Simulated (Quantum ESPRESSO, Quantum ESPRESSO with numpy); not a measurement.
# Carriers in Na3SF (invented, antiperovskite type), part 6 of 6

Aim: where do the bands of Na3SF (invented, antiperovskite type) have their extrema, how heavy are electrons and holes, and what Seebeck coefficient follows?

Quantum ESPRESSO 7.5; DFT PBEsol, scalar-relativistic, plane waves, GBRV ultrasoft pseudopotentials.

So far. Step 6 (Bands along a path): On this path the gap is direct, 2.64 eV, with the valence top at Γ and the conduction bottom at Γ. Step 7 (Effective masses): The refined gap is 2.637 eV, within a few meV of the value on the ground-state mesh. The valence top is threefold here, which spin–orbit coupling would split.

### 8. Transport from the interpolated bands

Boltzmann transport with one relaxation time: doping only moves the chemical potential, and τ drops out of the Seebeck and Hall coefficients.

This step: DFT PBEsol, scalar-relativistic, plane waves, GBRV ultrasoft pseudopotentials (Quantum ESPRESSO with numpy post-processing).

This step gave:

* hole density-of-states mass at 300 K: 14.2 m_e, all valleys
* electron density-of-states mass at 300 K: 0.432 m_e, all valleys; rough where light
* gap used: 2.637 eV

Rigid bands, constant relaxation time; rows that the mesh does not resolve are left out; x, y and z agree. Transport, by row, the first 40 of 48 rows:

```
T (K)  doping (cm^-3, + holes)  mu - E_VBM (eV)  S x (uV/K)  sigma/tau x (1/(Ω m s))  kappa_e/tau x (W/(m K s))  S² sigma/tau x (W/(m K² s))  R_H, B along z (cm³/C)  Lorenz number (1e-8 V²/K²)  conductivity mass (m_e)  minority/majority carriers  mean S with tau ~ 1/DOS (uV/K)
  300                 -1.00e21            3.322       -15.2                  4.59e19                    3.34e14                      1.06e10                -0.00624                        2.43                    0.614                    2.10e-56                              -6
  300                 -3.00e20            2.969       -33.1                  1.58e19                    1.13e14                      1.73e10                 -0.0208                        2.39                    0.535                    6.00e-50                           -19.5
  300                 -1.00e20            2.803       -64.2                  5.61e18                    3.87e13                      2.32e10                 -0.0624                         2.3                    0.502                    1.10e-46                           -37.7
  300                 -3.00e19            2.708      -122.8                  1.78e18                    1.12e13                      2.68e10                  -0.208                         2.1                    0.475                    1.40e-44                             -85
  300                 -1.00e19            2.658      -197.9                  6.09e17                    3.61e12                      2.39e10                  -0.627                        1.97                    0.463                    3.00e-43                          -152.8
  300                 -3.00e18            2.619      -293.4                  1.85e17                    1.06e12                      1.59e10                   -2.09                        1.91                    0.456                    4.60e-42                          -244.2
  300                 -1.00e18            2.588      -385.5                  6.20e16                    3.50e11                       9.22e9                   -6.26                        1.88                    0.454                    4.50e-41                            -335
  300                 -1.00e17            2.527      -582.8                  6.21e15                    3.49e10                       2.11e9                   -62.6                        1.87                    0.453                    4.70e-39                          -531.6
  300                  1.00e17           0.2457        1041                  3.65e14                     1.81e9                       3.95e8                    86.6                        1.66                     7.72                    4.70e-39                           964.2
  300                  1.00e18           0.1862       842.5                  3.65e15                    1.81e10                       2.59e9                    8.66                        1.66                     7.72                    4.70e-41                           765.8
  300                  3.00e18           0.1578       747.9                  1.09e16                    5.44e10                       6.12e9                    2.89                        1.66                     7.72                    5.20e-42                           671.2
  300                  1.00e19           0.1266       644.2                  3.65e16                    1.81e11                      1.51e10                   0.865                        1.66                     7.73                    4.70e-43                           567.5
  300                  3.00e19           0.0981       549.7                  1.09e17                    5.43e11                      3.30e10                   0.288                        1.66                     7.73                    5.20e-44                           473.1
  300                  1.00e20           0.0666       446.6                  3.63e17                    1.80e12                      7.25e10                  0.0861                        1.66                     7.76                    4.60e-45                           370.2
  300                  3.00e20           0.0372       353.6                  1.08e18                    5.37e12                      1.35e11                  0.0284                        1.65                     7.82                    5.00e-46                             278
  300                  1.00e21           0.0027       255.4                  3.51e18                    1.73e13                      2.29e11                 0.00816                        1.65                     8.03                    3.90e-47                           182.6
  600                 -1.00e21            3.318       -30.4                  4.56e19                    6.52e14                      4.21e10                -0.00625                        2.38                    0.618                    6.50e-28                           -11.6
  600                 -3.00e20            2.962       -64.8                  1.57e19                    2.13e14                      6.58e10                 -0.0208                        2.27                     0.54                    2.10e-24                           -39.3
  600                 -1.00e20            2.789      -118.4                  5.53e18                    7.01e13                      7.75e10                 -0.0625                        2.11                    0.509                    1.80e-22                           -79.3
  600                 -3.00e19            2.678      -199.6                  1.72e18                    2.04e13                      6.85e10                  -0.209                        1.97                    0.491                    5.10e-21                          -151.7
  600                 -1.00e19            2.606      -286.2                  5.82e17                    6.68e12                      4.77e10                  -0.626                        1.91                    0.484                    6.20e-20                          -234.8
  600                 -3.00e18            2.538        -387                  1.76e17                    1.99e12                      2.63e10                   -2.09                        1.89                    0.481                    7.70e-19                            -334
  600                 -1.00e18             2.48      -480.7                  5.87e16                    6.62e11                      1.36e10                   -6.27                        1.88                     0.48                    7.10e-18                          -427.3
  600                 -1.00e17             2.36      -678.8                  5.87e15                    6.61e10                       2.70e9                   -62.7                        1.88                     0.48                    7.20e-16                          -625.1
  600                  1.00e17           0.5573        1117                  2.69e14                     1.81e9                       3.35e8                      68                        1.12                     10.5                    7.20e-16                               -
  600                  1.00e18           0.4382       918.3                  2.69e15                    1.81e10                       2.27e9                     6.8                        1.12                     10.5                    7.20e-18                           888.2
  600                  3.00e18           0.3814       823.7                  8.06e15                    5.44e10                       5.47e9                    2.27                        1.12                     10.5                    8.00e-19                           793.5
  600                  1.00e19           0.3191       719.9                  2.69e16                    1.81e11                      1.39e10                    0.68                        1.12                     10.5                    7.20e-20                           689.8
  600                  3.00e19           0.2623       625.3                  8.06e16                    5.44e11                      3.15e10                   0.226                        1.12                     10.5                    8.00e-21                           595.2
  600                  1.00e20           0.1998       521.6                  2.68e17                    1.81e12                      7.30e10                  0.0677                        1.13                     10.5                    7.20e-22                           491.9
  600                  3.00e20           0.1424       427.1                  8.01e17                    5.42e12                      1.46e11                  0.0224                        1.13                     10.6                    7.90e-23                           398.4
  600                  1.00e21           0.0781       324.1                  2.63e18                    1.79e13                      2.77e11                 0.00655                        1.13                     10.7                    6.80e-24                           298.5
  900                 -1.00e21            3.311       -45.4                  4.52e19                    9.42e14                      9.30e10                -0.00627                        2.32                    0.624                    2.60e-18                           -18.2
  900                 -3.00e20             2.95       -93.5                  1.54e19                    2.99e14                      1.35e11                 -0.0209                        2.15                    0.547                    9.00e-16                           -58.8
  900                 -1.00e20            2.764      -160.2                  5.42e18                    9.78e13                      1.39e11                 -0.0626                           2                     0.52                    2.90e-14                            -115
  900                 -3.00e19            2.631      -250.5                  1.67e18                    2.88e13                      1.05e11                  -0.209                        1.91                    0.506                    5.50e-13                          -199.1
  900                 -1.00e19            2.534      -340.7                  5.62e17                    9.52e12                      6.52e10                  -0.627                        1.88                    0.501                    5.70e-12                          -287.1
  900                 -3.00e18            2.436      -442.9                  1.69e17                    2.85e12                      3.32e10                   -2.09                        1.87                      0.5                    6.70e-11                          -388.4
  900                 -1.00e18             2.35        -537                  5.64e16                    9.48e11                      1.63e10                   -6.27                        1.87                    0.499                    6.20e-10                          -482.3
  900                 -1.00e17            2.171      -735.3                  5.65e15                    9.48e10                       3.05e9                   -62.7                        1.87                    0.499                     6.20e-8                          -680.4
```

Mean of the diagonal. Seebeck coefficient against p-type doping:

| p-type doping (cm^-3) | 300 K (μV/K) | 600 K (μV/K) | 900 K (μV/K) |
| --- | --- | --- | --- |
| 1.0e17 | 1041 | 1117 | 1148 |
| 1.0e18 | 842 | 918 | 950 |
| 3.0e18 | 748 | 824 | 855 |
| 1.0e19 | 644 | 720 | 752 |
| 3.0e19 | 550 | 625 | 657 |
| 1.0e20 | 447 | 522 | 553 |
| 3.0e20 | 354 | 427 | 458 |
| 1.0e21 | 255 | 324 | 355 |

The density of states has structure finer than the step of the table below, so its rows give means over 0.1 eV, whole bins alone (the curve runs from -1.5 to 4.12 eV). Peaks (eV: height): -0.92: 14.3, -0.14: 35.0, -0.10: 34.1.

Density of states against energy, zero at the valence-band maximum; means over each step:

```csv
energy (eV),density of states (states/eV/cell)
-1.1,0
-1.0,2.73
-0.9,11.7
-0.8,9.43
-0.7,6.93
-0.6,6.02
-0.5,7.01
-0.4,8.63
-0.3,11.7
-0.2,25.2
-0.1,27.3
0.0,3.37
0.1,0
0.2,0
0.3,0
0.4,0
0.5,0
0.6,0
0.7,0
0.8,0
0.9,0
1.0,0
1.1,0
1.2,0
1.3,0
1.4,0
1.5,0
1.6,0
1.7,0
1.8,0
1.9,0
2.0,0
2.1,0
2.2,0
2.3,0
2.4,0
2.5,0
2.6,0.00350
2.7,0.0676
2.8,0.125
2.9,0.172
3.0,0.209
3.1,0.251
3.2,0.291
3.3,0.337
3.4,0.377
3.5,0.431
3.6,0.483
3.7,0.536
3.8,0.615
3.9,0.676
4.0,0.736
```

Settings: bands on 10×10×10 points, 416 star functions (5 a point), sums on 70×70×70; no shift of the gap.

The thermal density-of-states mass of electrons, 0.43 mₑ, agrees with 0.44 mₑ from the curvature and the valley count.

### 9. Outcome

| Property | Result |
| --- | --- |
| gap | 2.637 eV, direct |
| valence-band maximum | Γ |
| conduction-band minimum | Γ |
| electron masses (mₑ) | 0.443, 0.443, 0.443 |
| hole masses along [100], from the top branch down (mₑ) | 5.48, 5.48, 0.844 |
| hole masses along [111], from the top branch down (mₑ) | 6.98, 6.98, 0.791 |
| Seebeck coefficient at 300 K, n-type 1e19 cm⁻³ (x, y, z) | -198, -198, -198 µV/K |
| Seebeck coefficient at 300 K, p-type 1e19 cm⁻³ (x, y, z) | 644, 644, 644 µV/K |

What this shows: Na3SF (invented, antiperovskite type) has a direct gap of 2.64 eV at this level, from Γ to Γ, with conductivity masses of 0.44 mₑ (from the curvature) for electrons and 7.7 mₑ (thermal average) for holes. The conduction valley is nearly isotropic. The valence top is 3-fold degenerate, so holes have several branches whose masses depend on direction. At 1e20 cm⁻³ and 300 K the power factor over τ is larger for holes, by a factor of 3.1; equal relaxation times are assumed, which favours heavy bands. Between 1e17 and 1e18 cm⁻³ the Seebeck coefficient of holes falls by 198 µV/K, the (k/e) ln 10 = 198 µV/K a decade of a non-degenerate gas. Holes this heavy tend to trap themselves as small polarons, for which band transport fails. Semilocal functionals usually give gaps that are too small, and light masses that are too light along with them. The structure was built on a prototype and is not known to exist; its stability against other structures was not tested. A zone-centre mode is imaginary: this structure is unstable and would distort. Without spin–orbit coupling the valence top is threefold; the coupling would split off one band and change the heavy-hole masses.

Measured cost of this study's runs, whether or not they are used above (Quantum ESPRESSO's pw.x, PBEsol, Na3SF, 5 atoms, cutoff 45 Ry), all on 4 MPI ranks of Arm Neoverse V2, shared host:

| run | k-mesh | dense mesh | runs | wall time |
| --- | --- | --- | --- | --- |
| SCF | 4×4×4 | – | 2 | 12 s each |
| cell relaxation | 4×4×4 | – | 1 | 2 min |
| states at fixed density | 10×10×10 | 10×10×10 | 1 | 22 s |
| bands at fixed density | – | – | 2 | 19 to 48 s each |

Each time is that of one step. Some steps read the files of earlier runs, which need not all be listed here.

[Launcher and loader lines and one remark on files are left out of these logs.]

[Logs are printed without paths, hosts, clocks, repeated set-up lines and the standing remarks that a program may print on its own settings, such as how far it seeks lower states.]

[Hosts, paths, dates, database ids (printed as entryN), source tags and the programs' standing remarks are cut or masked in the printed files.]
